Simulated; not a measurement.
# The 1T-PtSSe bilayer (AA) between two gates, part 2 of 3

Aim: screening and gap of the neutral 1T-PtSSe bilayer (AA) between oppositely charged gates.

Plane-wave DFT, PBE-D3(BJ), built-in PAW.

So far. Step 2 (Relaxation): The lattice constant a goes from 3.660 to 3.647 Å.

## 3. Gated layer, displacement field 0, start network

The slab is cut off from its images along the normal. Two sheets of opposite charge stand for the gates, so the stack stays neutral in a displacement field; barriers ahead of the sheets keep electrons from leaking to them. The uncharged case sets the zero.

The cell differs from the one that the last finished run ended in (c 45.595 → 44.697 Å).

The input, input.yaml:

```yaml
crystal:
  lattice:
    - [3.6466109197, 0.0, 0.0]
    - [-1.8233054599, 3.1580576942, 0.0]
    - [0.0, 0.0, 44.6967649719]
  atoms:
    - { symbol: Se, position: [0.6666666667, 0.3333333333, 0.4172561484] }
    - { symbol: Pt, position: [0.0, 0.0, 0.4474876671] }
    - { symbol: S, position: [0.3333333333, 0.6666666667, 0.474093038] }
    - { symbol: Se, position: [0.6666666667, 0.3333333333, 0.5261320339] }
    - { symbol: Pt, position: [0.0, 0.0, 0.5555364501] }
    - { symbol: S, position: [0.3333333333, 0.6666666667, 0.5827438516] }
  periodic: [true, true, false]
  symmetry: { detect: true }
kpoints:
  mp_grid: { grid: [24, 24, 1] }
  band_path:
    path: [[0, 0, 0], [0.5, 0, 0], [0.33333333, 0.33333333, 0], [0, 0, 0]]
    npoints: 16
hamiltonian:
  xc: pbe
  dispersion: d3bj
scf:
  occupations: { method: fermi_dirac, width: 0.02585 }
  convergence: { dr2_threshold: 1.0e-10 }
output:
  forces: true
  eigenvalues: true
  dos: { projected: true, e_range: [-3, 3], de: 0.01 }
  write_potential: true
  write_density: true
  volumetric_format: npy
  elf: true
external_charges:
  - { charge: 0, barrier: 10, axis: 3, height: 29.547, sigma: 0.25 }
  - { charge: 0, barrier: 10, axis: 3, height: 15.15, sigma: 0.25 }
```

Command:

```sh
dft run input.yaml --threads 4 --pin off --max-ram 8192MiB --backend cpu --events-out ev --progress --plain --runs-dir out
```

Numbers of over 12 decimals in the logs are rounded to 6 here.

Log:

```text
[...]
Crystal: 6 atoms, lattice volume = 514.737 Å³
Basis set: ecut = 420 eV, 9929 PW (Γ), exchange–correlation on 50×50×600 points (8 copies of the dense FFT grid, shifted against one another)
Bands: 48, of which v1, the nominal top of the filled ones, is band 40 counted from 1 (39 counted from 0)
Symmetry: 6 space group operations
[...]
k-points: 61 of 576 (time reversal used)
[...]
SCF iter   1: F=—  HF=-37792.614261 eV  |F-HF|=—  |Δ(HF+E_count)|=         —  Δρ=1.85e-3  dr2=4.57e-2  ethr=1.77e-3  ⟨swp⟩=22.0  Hψ=24329  notcnv=0  defer=17
[...]
SCF iter  16: F=-37792.615395 eV  HF=-37792.615395 eV  |F-HF|=2.91e-11  |Δ(HF+E_count)|=  1.89e-10  Δρ=2.34e-8  dr2=6.60e-12  ethr=1.00e-12  ⟨swp⟩=8.3  Hψ=17995  notcnv=0
SCF 1 converged in 16 iterations: F = -37792.615395 eV  dr2 = 6.60e-12
[...]
NSCF: frozen V_eff on 49 k-points
[...]
SCF converged after 16 iterations
Free energy (F): -37792.615395 eV
[...]
Internal energy: -37792.615376 eV  (E = F + TS)
E sigma→0 (E₀):  -37792.615385 eV
Entropy (-TS):   -0.000019 eV (-0.003 meV/atom)
Fermi energy:    -4.923168 eV
[...]
--- Forces (eV/Å), atoms and charges each counted from 1 ---
  atom   1  Se     0.00000000    -0.00000000     0.00820414
  atom   2  Pt    -0.00000000     0.00000000    -0.00173397
  atom   3  S      0.00000000     0.00000000    -0.00116620
  atom   4  Se     0.00000000    -0.00000000     0.00248823
  atom   5  Pt     0.00000000    -0.00000000     0.00081219
  atom   6  S      0.00000000     0.00000000    -0.00524813
  external charge   1     0.00000000     0.00000000     0.00516455
  external charge   2     0.00000000     0.00000000    -0.00852119
  max |Σ_I F_I| component, the external charges' with the atoms': 3.74e-7 eV/Å
--- Band table (eV; the first three rows and the last of 61) ---
  k-point 0: bands = [... 36 lower, -6.4904, -6.0012, -6.0012, -5.3665, -3.3252, -3.3252, -2.6683, -2.6683, ... 4 higher]
  k-point 1: bands = [... 36 lower, -6.4755, -5.9936, -5.9736, -5.2833, -3.4522, -3.3606, -2.7939, -2.6928, ... 4 higher]
  k-point 2: bands = [... 36 lower, -6.4672, -5.9772, -5.9258, -5.1421, -3.7308, -3.4536, -3.1093, -2.7599, ... 4 higher]
  k-point 60: bands = [... 36 lower, -7.2991, -7.1536, -6.8204, -6.4829, -4.7594, -4.2255, -3.5213, -3.1865, ... 4 higher]
```

The job ended after 1.9 min (4 threads of Arm Neoverse V1, shared host; peak memory 1.7 GiB; 7.4 min of CPU time).

This step gave:

- gap along the path: 0.3450 eV
- smallest direct gap along the path: 0.9049 eV
- gap, the smaller of path and mesh: 0.3450 eV
- potential beyond the upper barrier and gate, less the barrier, from the Fermi level: 5.482 eV

Running mean over a fixed 2.5 Å (it still follows the layers) of the planar mean; beyond a gate it holds the 10 eV model barrier. Table of electron's electrostatic potential energy less the Fermi level by z:

| z (Å) | electron's electrostatic potential energy less the Fermi level (eV) |
| --- | --- |
| 4 | 14.4 |
| 5 | 14.4 |
| 6 | 14.4 |
| 7 | 14.4 |
| 8 | 14.4 |
| 9 | 14.4 |
| 10 | 14.4 |
| 11 | 14.4 |
| 12 | 14.4 |
| 13 | 14.4 |
| 14 | 13.7 |
| 15 | 9.95 |
| 16 | 5.93 |
| 17 | 2.74 |
| 18 | -0.966 |
| 19 | -7.18 |
| 20 | -9.85 |
| 21 | -7.33 |
| 22 | -2.51 |
| 23 | -2.35 |
| 24 | -7.79 |
| 25 | -9.52 |
| 26 | -5.54 |
| 27 | 0.964 |
| 28 | 4.94 |
| 29 | 8.30 |
| 30 | 12.3 |
| 31 | 15.4 |
| 32 | 15.5 |
| 33 | 15.5 |
| 34 | 15.5 |
| 35 | 15.5 |
| 36 | 15.5 |
| 37 | 15.5 |
| 38 | 15.5 |
| 39 | 15.5 |
| 40 | 15.5 |
| 41 | 15.5 |

The density of states has structure finer than the step of the table below, so its rows give means over 0.2 eV, whole bins alone (the curve runs from -3 to 2.16 eV). Peaks (eV: height): -2.92: 10.0, -2.50: 8.15, -1.90: 13.2, -1.54: 8.76, -1.06: 10.6, 1.35: 11.9, 1.69: 12.6.

Density of states against energy, zero at the Fermi level of the run, which the smearing sets inside the gap; means over each step:

energy (eV), density of states (states/eV a cell) and a bar:
```
     -2.8        4.5 ###################
     -2.6        4.9 #####################
     -2.4        4.7 ####################
     -2.2        4.5 ###################
     -2.0        6.2 ###########################
     -1.8        6.9 ##############################
     -1.6        5.8 #########################
     -1.4        3.2 ##############
     -1.2        3.1 #############
     -1.0        4.3 ###################
     -0.8        1.8 ########
     -0.6        0.7 ###
     -0.4        0.6 ###
     -0.2        0.7 ###
      0.0        0.0 
      0.2        0.9 ####
      0.4        4.3 ##################
      0.6        2.0 #########
      0.8        4.4 ###################
      1.0        4.5 ###################
      1.2        4.0 #################
      1.4        5.5 ########################
      1.6        5.4 #######################
      1.8        5.7 #########################
      2.0        2.4 ##########
```

Projected DOS per atom over height of the atomic layer and energy from the Fermi level. Layers: Se Pt S Se Pt S from below.

Ten even steps from '_' (0.00 states/eV) to '@' (2.11 states/eV), each cell a mean:
```
______::::::
::::::##****
....::++====
--::--**====
++==--......
++++==..::::
::::::____..
====--__..::
____________
____________
______..____
____________
..____..__::
..____++--%%
..__..--::==
--..==----==
++==**----==
**==++==++++
--------==--
==++--::--::
--++--::==::
--==----@@--
```
Columns: height of the atomic layer (Å) from 18.6 to 26.0 (not evenly spaced); rows upwards: energy from the Fermi level (eV) from -2.98 to 2.12.

The electronic bands at the labelled points (eV, zero at the Fermi level of the run, which the smearing sets inside the gap):

| point | band 37 | band 38 | band 39 | band 40 | band 41 | band 42 | band 43 | band 44 |
| --- | --- | --- | --- | --- | --- | --- | --- | --- |
| Γ | -1.57 | -1.08 | -1.08 | -0.44 | 1.60 | 1.60 | 2.25 | 2.25 |
| halfway | -1.81 | -1.37 | -1.29 | -0.79 | 0.26 | 1.13 | 1.31 | 1.91 |
| M | -3.00 | -2.78 | -2.59 | -1.79 | 1.09 | 1.26 | 1.75 | 2.12 |
| halfway | -2.71 | -2.45 | -1.85 | -1.58 | 0.72 | 0.82 | 1.41 | 1.87 |
| K | -2.38 | -2.23 | -1.90 | -1.56 | 0.16 | 0.70 | 1.40 | 1.74 |
| halfway | -1.77 | -1.64 | -1.26 | -0.78 | 0.49 | 0.71 | 1.13 | 1.71 |
| Γ | -1.57 | -1.08 | -1.08 | -0.44 | 1.60 | 1.60 | 2.25 | 2.25 |

ELF in the ca plane at fractional y = 0.000, with atoms of Pt within 0.2 Å of it. It is the smooth field of the valence electrons, not physical close to the nuclei.

Ten even steps from '0' (0.00) to '9' (0.69), each cell a mean:
```
00000000000000012469998531000235899863200000
00000000000000123446875331001244578543210000
00000000000012456654444553113565444455542100
00000000000136888864335786215787533478876310
00000000000257999874236897326887522589997520
00000000000247999874236886326887522579987420
00000000000124677764335664214676433467764210
00000000000001234445654432002344466444321000
00000000000000012357986431000234799753200000
00000000000000012479999631000246999974200000
```
Columns run along c (16.0 Å, from fractional 0.28 to 0.64 of the cell), rows up along a (3.6 Å). Atoms in or near the plane, at fractional coordinates: Pt at (0.45, 0.00), Pt at (0.56, 0.00).

Valence density in the ca plane at fractional y = 0.000, with atoms of Pt within 0.2 Å of it. It is the smooth field of the valence electrons, not physical close to the nuclei.

Ten steps, logarithmic in the rise over the least value, from '0' (0 e/Å³) to '9' (11 e/Å³), each cell a mean:
```
00000000000000001368997421000125899852100000
00000000000000011246775321000123677642100000
00000000000000012234443221111223344332110000
00000000000000122322222222111223222222210000
00000000000000123322222322112233222233210000
00000000000000123322222322112233222222210000
00000000000000112233333221111223333332210000
00000000000000011235664321001123466532100000
00000000000000001357986421000124788742100000
00000000000000001369998421000125899862100000
```
Columns run along c (16.0 Å, from fractional 0.28 to 0.64 of the cell), rows up along a (3.6 Å). Atoms in or near the plane, at fractional coordinates: Pt at (0.45, 0.00), Pt at (0.56, 0.00).

Electrostatic potential energy in the ca plane at fractional y = 0.000, with atoms of Pt within 0.2 Å of it. With pseudopotentials it is smooth inside the atoms' cores, unlike the true potential.

Values in eV, 6 rows by 16 columns, each cell a mean:
```
  9   9   9   9   1  -1  -1  -5 -53 -47  -3  -1  -8 -61 -37  -2
  9   9   9   9   1  -1  -2  -5 -15 -13  -3  -2  -5 -17 -10  -2
  9   9   9   9   1  -1  -3  -9  -5  -5  -6  -4  -9  -5  -5  -4
  9   9   9   9   1  -1  -2  -8  -6  -6  -5  -3  -8  -6  -6  -4
  9   9   9   9   1  -1  -1  -4 -26 -23  -3  -2  -5 -31 -17  -2
  9   9   9   9   1  -1  -1  -5 -59 -53  -4  -1  -9 -67 -43  -2
```
Columns run along c (16.0 Å, from fractional 0.25 to 0.61 of the cell; values clipped at the 3rd and 97th percentile), rows up along a (3.6 Å). Atoms in or near the plane, at fractional coordinates: Pt at (0.45, 0.00), Pt at (0.56, 0.00).

The gap, the smaller of path and mesh, is 0.345 eV.

## 4. Gated layer, displacement field 0.905 V/nm

input.yaml, as its differences from that of step 3:

```diff
@@ -28,3 +28,2 @@
   eigenvalues: true
-  dos: { projected: true, e_range: [-3, 3], de: 0.01 }
   write_potential: true
@@ -32,5 +31,6 @@
   volumetric_format: npy
-  elf: true
 external_charges:
   - { charge: 0, barrier: 10, axis: 3, height: 29.547, sigma: 0.25 }
+  - { charge: -0.005758, axis: 3, height: 31.047, sigma: 0.5 }
   - { charge: 0, barrier: 10, axis: 3, height: 15.15, sigma: 0.25 }
+  - { charge: 0.005758, axis: 3, height: 13.65, sigma: 0.5 }
```

Log:

```text
[...]
Crystal: 6 atoms, lattice volume = 514.737 Å³
Basis set: ecut = 420 eV, 9929 PW (Γ), exchange–correlation on 50×50×600 points (8 copies of the dense FFT grid, shifted against one another)
Bands: 48, of which v1, the nominal top of the filled ones, is band 40 counted from 1 (39 counted from 0)
Symmetry: 6 space group operations
[...]
k-points: 61 of 576 (time reversal used)
[...]
SCF iter   1: F=—  HF=-37794.698359 eV  |F-HF|=—  |Δ(HF+E_count)|=         —  Δρ=4.43e-2  dr2=1.19e1  ethr=3.10e-3  ⟨swp⟩=23.0  Hψ=23290  notcnv=0
[...]
SCF iter  16: F=-37792.606981 eV  HF=-37792.606981 eV  |F-HF|=2.76e-10  |Δ(HF+E_count)|=  7.42e-10  Δρ=5.10e-8  dr2=3.57e-11  ethr=1.00e-12  ⟨swp⟩=27.4  Hψ=26373  notcnv=0
SCF 1 converged in 16 iterations: F = -37792.606981 eV  dr2 = 3.57e-11
[...]
SCF converged after 16 iterations
Free energy (F): -37792.606981 eV
[...]
Internal energy: -37792.606958 eV  (E = F + TS)
E sigma→0 (E₀):  -37792.606970 eV
Entropy (-TS):   -0.000023 eV (-0.004 meV/atom)
Fermi energy:    -4.935269 eV
[...]
--- Forces (eV/Å), atoms and charges each counted from 1 ---
  atom   1  Se     0.00000000    -0.00000000     0.00656353
  atom   2  Pt    -0.00000000     0.00000000    -0.00285636
  atom   3  S      0.00000000     0.00000000     0.00275397
  atom   4  Se     0.00000000    -0.00000000     0.00376837
  atom   5  Pt     0.00000000    -0.00000000     0.00016772
  atom   6  S      0.00000000     0.00000000    -0.00624084
  external charge   1     0.00000000     0.00000000     0.00486705
  external charge   2     0.00000000     0.00000000    -0.00026059
  external charge   3     0.00000000     0.00000000    -0.00902383
  external charge   4     0.00000000     0.00000000     0.00026024
  max |Σ_I F_I| component, the external charges' with the atoms': 7.39e-7 eV/Å
--- Band table (eV; the first three rows and the last of 61) ---
  k-point 0: bands = [... 36 lower, -6.5068, -5.9997, -5.9997, -5.3723, -3.3400, -3.3400, -2.6692, -2.6692, ... 4 higher]
  k-point 1: bands = [... 36 lower, -6.4867, -5.9921, -5.9698, -5.2896, -3.4671, -3.3753, -2.7946, -2.6937, ... 4 higher]
  k-point 2: bands = [... 36 lower, -6.4835, -5.9757, -5.9186, -5.1489, -3.7464, -3.4680, -3.1094, -2.7611, ... 4 higher]
  k-point 60: bands = [... 36 lower, -7.3157, -7.1676, -6.8241, -6.4786, -4.7775, -4.2327, -3.5231, -3.1918, ... 4 higher]
```

The job ended after 1.8 min (4 threads; peak memory 1.5 GiB; 6.9 min of CPU time).

Numbers from this step:

* gap along the path: 0.3340 eV
* smallest direct gap along the path: 0.8972 eV
* gap, the smaller of path and mesh: 0.3340 eV
* potential beyond the upper barrier and gate, less the barrier, from the Fermi level: 5.862 eV

Electronic bands along the path, in eV, zero at the Fermi level of the run, which the smearing sets inside the gap:

| point | band 37 | band 38 | band 39 | band 40 | band 41 | band 42 | band 43 | band 44 |
| --- | --- | --- | --- | --- | --- | --- | --- | --- |
| Γ | -1.57 | -1.06 | -1.06 | -0.44 | 1.60 | 1.60 | 2.27 | 2.27 |
| halfway | -1.81 | -1.36 | -1.28 | -0.78 | 0.26 | 1.12 | 1.32 | 1.92 |
| M | -2.99 | -2.76 | -2.57 | -1.78 | 1.08 | 1.25 | 1.76 | 2.13 |
| halfway | -2.71 | -2.45 | -1.83 | -1.57 | 0.72 | 0.82 | 1.43 | 1.88 |
| K | -2.38 | -2.23 | -1.89 | -1.54 | 0.16 | 0.70 | 1.41 | 1.74 |
| halfway | -1.77 | -1.63 | -1.24 | -0.77 | 0.49 | 0.71 | 1.15 | 1.71 |
| Γ | -1.57 | -1.06 | -1.06 | -0.44 | 1.60 | 1.60 | 2.27 | 2.27 |

The gap, the smaller of path and mesh, is 0.334 eV.

## 5. Gated layer, displacement field 1.81 V/nm

input.yaml, as its differences from that of step 4:

```diff
@@ -33,4 +33,4 @@
   - { charge: 0, barrier: 10, axis: 3, height: 29.547, sigma: 0.25 }
-  - { charge: -0.005758, axis: 3, height: 31.047, sigma: 0.5 }
+  - { charge: -0.011516, axis: 3, height: 31.047, sigma: 0.5 }
   - { charge: 0, barrier: 10, axis: 3, height: 15.15, sigma: 0.25 }
-  - { charge: 0.005758, axis: 3, height: 13.65, sigma: 0.5 }
+  - { charge: 0.011516, axis: 3, height: 13.65, sigma: 0.5 }
```

Log:

```text
[...]
Crystal: 6 atoms, lattice volume = 514.737 Å³
Basis set: ecut = 420 eV, 9929 PW (Γ), exchange–correlation on 50×50×600 points (8 copies of the dense FFT grid, shifted against one another)
Bands: 48, of which v1, the nominal top of the filled ones, is band 40 counted from 1 (39 counted from 0)
Symmetry: 6 space group operations
[...]
k-points: 61 of 576 (time reversal used)
[...]
--- Band table (eV; the first three rows and the last of 61) ---
  k-point 0: bands = [... 36 lower, -6.5242, -5.9990, -5.9990, -5.3790, -3.3558, -3.3558, -2.6708, -2.6708, ... 4 higher]
  k-point 1: bands = [... 36 lower, -6.4981, -5.9914, -5.9668, -5.2967, -3.4831, -3.3910, -2.7961, -2.6954, ... 4 higher]
  k-point 2: bands = [... 36 lower, -6.5008, -5.9751, -5.9123, -5.1566, -3.7630, -3.4834, -3.1104, -2.7630, ... 4 higher]
  k-point 60: bands = [... 36 lower, -7.3335, -7.1825, -6.8286, -6.4752, -4.7964, -4.2412, -3.5258, -3.1978, ... 4 higher]
[key lines of the parts left out:]
SCF converged after 16 iterations
Free energy (F): -37792.594620 eV
Fermi energy:    -4.948320 eV
```

Wall time 1.8 min (4 threads); peak memory 1.5 GiB.

The gap, the smaller of path and mesh, is 0.323 eV.

## 6. Gated layer, displacement field 2.71 V/nm

input.yaml, as its differences from that of step 5:

```diff
@@ -33,4 +33,4 @@
   - { charge: 0, barrier: 10, axis: 3, height: 29.547, sigma: 0.25 }
-  - { charge: -0.011516, axis: 3, height: 31.047, sigma: 0.5 }
+  - { charge: -0.017274, axis: 3, height: 31.047, sigma: 0.5 }
   - { charge: 0, barrier: 10, axis: 3, height: 15.15, sigma: 0.25 }
-  - { charge: 0.011516, axis: 3, height: 13.65, sigma: 0.5 }
+  - { charge: 0.017274, axis: 3, height: 13.65, sigma: 0.5 }
```

Log:

```text
[...]
Crystal: 6 atoms, lattice volume = 514.737 Å³
Basis set: ecut = 420 eV, 9929 PW (Γ), exchange–correlation on 50×50×600 points (8 copies of the dense FFT grid, shifted against one another)
Bands: 48, of which v1, the nominal top of the filled ones, is band 40 counted from 1 (39 counted from 0)
Symmetry: 6 space group operations
[...]
k-points: 61 of 576 (time reversal used)
[...]
--- Band table (eV; the first three rows and the last of 61) ---
  k-point 0: bands = [... 36 lower, -6.5425, -5.9992, -5.9992, -5.3865, -3.3726, -3.3726, -2.6732, -2.6732, ... 4 higher]
  k-point 1: bands = [... 36 lower, -6.5097, -5.9916, -5.9646, -5.3047, -3.5001, -3.4077, -2.7984, -2.6979, ... 4 higher]
  k-point 2: bands = [... 36 lower, -6.5191, -5.9755, -5.9070, -5.1652, -3.7806, -3.4999, -3.1121, -2.7657, ... 4 higher]
  k-point 60: bands = [... 36 lower, -7.3523, -7.1984, -6.8338, -6.4727, -4.8163, -4.2508, -3.5293, -3.2044, ... 4 higher]
[key lines of the parts left out:]
SCF converged after 16 iterations
Free energy (F): -37792.578313 eV
Fermi energy:    -4.962310 eV
```

Wall time 1.9 min (4 threads); peak memory 1.5 GiB.

The gap, the smaller of path and mesh, is 0.312 eV.

## 7. Gated layer, displacement field 3.62 V/nm

input.yaml, as its differences from that of step 6:

```diff
@@ -28,2 +28,3 @@
   eigenvalues: true
+  dos: { projected: true, e_range: [-3, 3], de: 0.01 }
   write_potential: true
@@ -31,6 +32,7 @@
   volumetric_format: npy
+  elf: true
 external_charges:
   - { charge: 0, barrier: 10, axis: 3, height: 29.547, sigma: 0.25 }
-  - { charge: -0.017274, axis: 3, height: 31.047, sigma: 0.5 }
+  - { charge: -0.023032, axis: 3, height: 31.047, sigma: 0.5 }
   - { charge: 0, barrier: 10, axis: 3, height: 15.15, sigma: 0.25 }
-  - { charge: 0.017274, axis: 3, height: 13.65, sigma: 0.5 }
+  - { charge: 0.023032, axis: 3, height: 13.65, sigma: 0.5 }
```

Log:

```text
[...]
Crystal: 6 atoms, lattice volume = 514.737 Å³
Basis set: ecut = 420 eV, 9929 PW (Γ), exchange–correlation on 50×50×600 points (8 copies of the dense FFT grid, shifted against one another)
Bands: 48, of which v1, the nominal top of the filled ones, is band 40 counted from 1 (39 counted from 0)
Symmetry: 6 space group operations
[...]
k-points: 61 of 576 (time reversal used)
[...]
--- Band table (eV; the first three rows and the last of 61) ---
  k-point 0: bands = [... 36 lower, -6.5618, -6.0003, -6.0003, -5.3948, -3.3905, -3.3905, -2.6764, -2.6764, ... 4 higher]
  k-point 1: bands = [... 36 lower, -6.5214, -5.9928, -5.9634, -5.3136, -3.5181, -3.4255, -2.8016, -2.7012, ... 4 higher]
  k-point 2: bands = [... 36 lower, -6.5383, -5.9767, -5.9026, -5.1747, -3.7992, -3.5174, -3.1147, -2.7693, ... 4 higher]
  k-point 60: bands = [... 36 lower, -7.3722, -7.2152, -6.8397, -6.4712, -4.8371, -4.2617, -3.5338, -3.2117, ... 4 higher]
[key lines of the parts left out:]
SCF converged after 16 iterations
Free energy (F): -37792.558066 eV
Fermi energy:    -4.977235 eV
```

Elapsed: 1.8 min, on 4 threads; peak memory 1.7 GiB; 7 min of CPU time.

The gap, the smaller of path and mesh, is 0.301 eV.

[end of part 2 of 3]

[Logs are printed without paths, hosts, clocks, repeated set-up lines and the standing remarks that a program may print on its own settings, such as how far it seeks lower states.]

[Hosts, paths, dates, database ids (printed as entryN), source tags and the programs' standing remarks are cut or masked in the printed files.]

[Maps of the electrostatic potential energy from the program leave out the sawtooth potential of an applied field or a dipole correction, so their vacuum need not be flat; planar profiles and work functions include it.]

[The density of states shown here was stored with 400 of the rows of the run's finer table, so its peaks can read low, often by over a quarter, or be missed, and its means over a window can be off by a tenth or more.]
